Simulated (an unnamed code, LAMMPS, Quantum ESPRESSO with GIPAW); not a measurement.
# Si7B4K2Li2O22: which units give the 29Si lines?

The model is a borosilicate glass of 37 atoms, Si7B4K2Li2O22, relaxed by DFT. Its 29Si parameters were calculated by GIPAW (PBE, shifts against TMS).

Simulated spectrum: 29Si MAS at 25 kHz, 9.4 T (79.6 MHz), lines broadened by 6 ppm; rigid lattice, with dipolar and J couplings left out.

δ (ppm), intensity and a bar:
```
    -62.3       0.00 
    -64.3       0.00 
    -66.3       0.00 
    -68.3       0.00 
    -70.3       0.00 
    -72.3       0.01 
    -74.3       0.01 
    -76.3       0.01 
    -78.3       0.02 
    -80.3       0.03 #
    -82.3       0.09 ###
    -84.3       0.25 #######
    -86.3       0.47 ##############
    -87.7       0.53 ################
    -88.3       0.51 ###############
    -90.3       0.32 #########
    -92.3       0.14 ####
    -94.3       0.10 ###
    -96.3       0.22 #######
    -98.3       0.53 ################
   -100.3       0.91 ###########################
   -101.7       1.00 ##############################
   -102.4       0.98 #############################
   -104.4       0.72 ######################
   -106.4       0.49 ###############
   -108.4       0.33 ##########
   -110.4       0.17 #####
   -112.4       0.07 ##
   -114.4       0.03 #
   -116.4       0.02 
   -118.4       0.01 
   -120.4       0.01 
   -122.4       0.01 
   -124.4       0.01 
   -126.4       0.00 
   -128.4       0.00 
   -130.4       0.00 
   -132.2       0.00
```

Well-separated maxima, weaker and overlapping ones left out (ppm: height): -87.7: 0.53, -101.7: 1.00.

| line | δ_iso (ppm) | span on the shift scale (ppm) |
| --- | --- | --- |
| 1 | -87.1 | 111.1 |
| 2 | -88.1 | 112.7 |
| 3 | -100.0 | 22.5 |
| 4 | -101.2 | 41.0 |
| 5 | -101.9 | 41.1 |
| 6 | -103.1 | 33.5 |
| 7 | -107.4 | 31.4 |

**Question.** What surrounds the Si atoms behind each line?

In the model: Q3: lines 1, 2; Q4: lines 3, 4, 5, 6, 7. The classes stand apart in shift.

| atom | surroundings | further | mean bond (Å) | bridge angle (°) | δ_iso (ppm) |
| --- | --- | --- | --- | --- | --- |
| Si5 | Q3 | next 1 B, 2 Si | 1.658 | 136 | -87.1 |
| Si7 | Q3 | next 3 B | 1.646 | 126 | -88.1 |
| Si4 | Q4 | next 2 B, 2 Si | 1.633 | 136 | -100.0 |
| Si6 | Q4 | next 1 B, 3 Si | 1.640 | 142 | -101.2 |
| Si3 | Q4 | next 1 B, 3 Si | 1.634 | 140 | -101.9 |
| Si1 | Q4 | next 4 Si | 1.635 | 141 | -103.1 |
| Si2 | Q4 | next 2 B, 2 Si | 1.630 | 142 | -107.4 |

The mean 29Si shift falls with the number of bridging anions, by 15 ppm per bridge from Q3 to Q4, the order on which Qn assignments rest, though the sites also differ in their next neighbours, which move the shift too. The shares of structural units belong to this one small cell, cooled at 100 K/ps, and are not those of a real glass. The response used a single k-point, (¼, ¼, ¼). In tests on three oxide cells of about 25 atoms that left errors of 1 to 3.5 ppm on Si and Al, under 1 ppm on B, Li and H and 5 to 12 ppm on O (r.m.s., against a shifted 2×2×2 mesh); other nuclei were not tested. Spans missed by up to 10 ppm on Si and Al and by tens of ppm on O, so none are given for anions. The reference line of 29Si has a scatter of 1.4 ppm.

Measured cost of this study's runs, whether or not they are used above (PBE, K2Li2Si7B4O22, 37 atoms, k-mesh 1×1×1, cutoff 50 Ry), all on 4 MPI ranks of Arm Neoverse V1, shared host:

| program | run | wall time |
| --- | --- | --- |
| Quantum ESPRESSO's pw.x | SCF | 2.4 min |
| Quantum ESPRESSO's gipaw.x | NMR shieldings | 19 min |

Each time is that of one step. Some steps read the files of earlier runs, which need not all be listed here.

[Logs are printed without paths, hosts, clocks, repeated set-up lines and the standing remarks that a program may print on its own settings, such as how far it seeks lower states.]

[Hosts, paths, dates, database ids (printed as entryN), source tags and the programs' standing remarks are cut or masked in the printed files.]

[Where a shifted k mesh is named, it is that of the shielding runs; field gradients and relaxations by the unnamed code can have run on the unshifted mesh.]

[This study's Quantum ESPRESSO runs used a patched development version (8.0dev).]
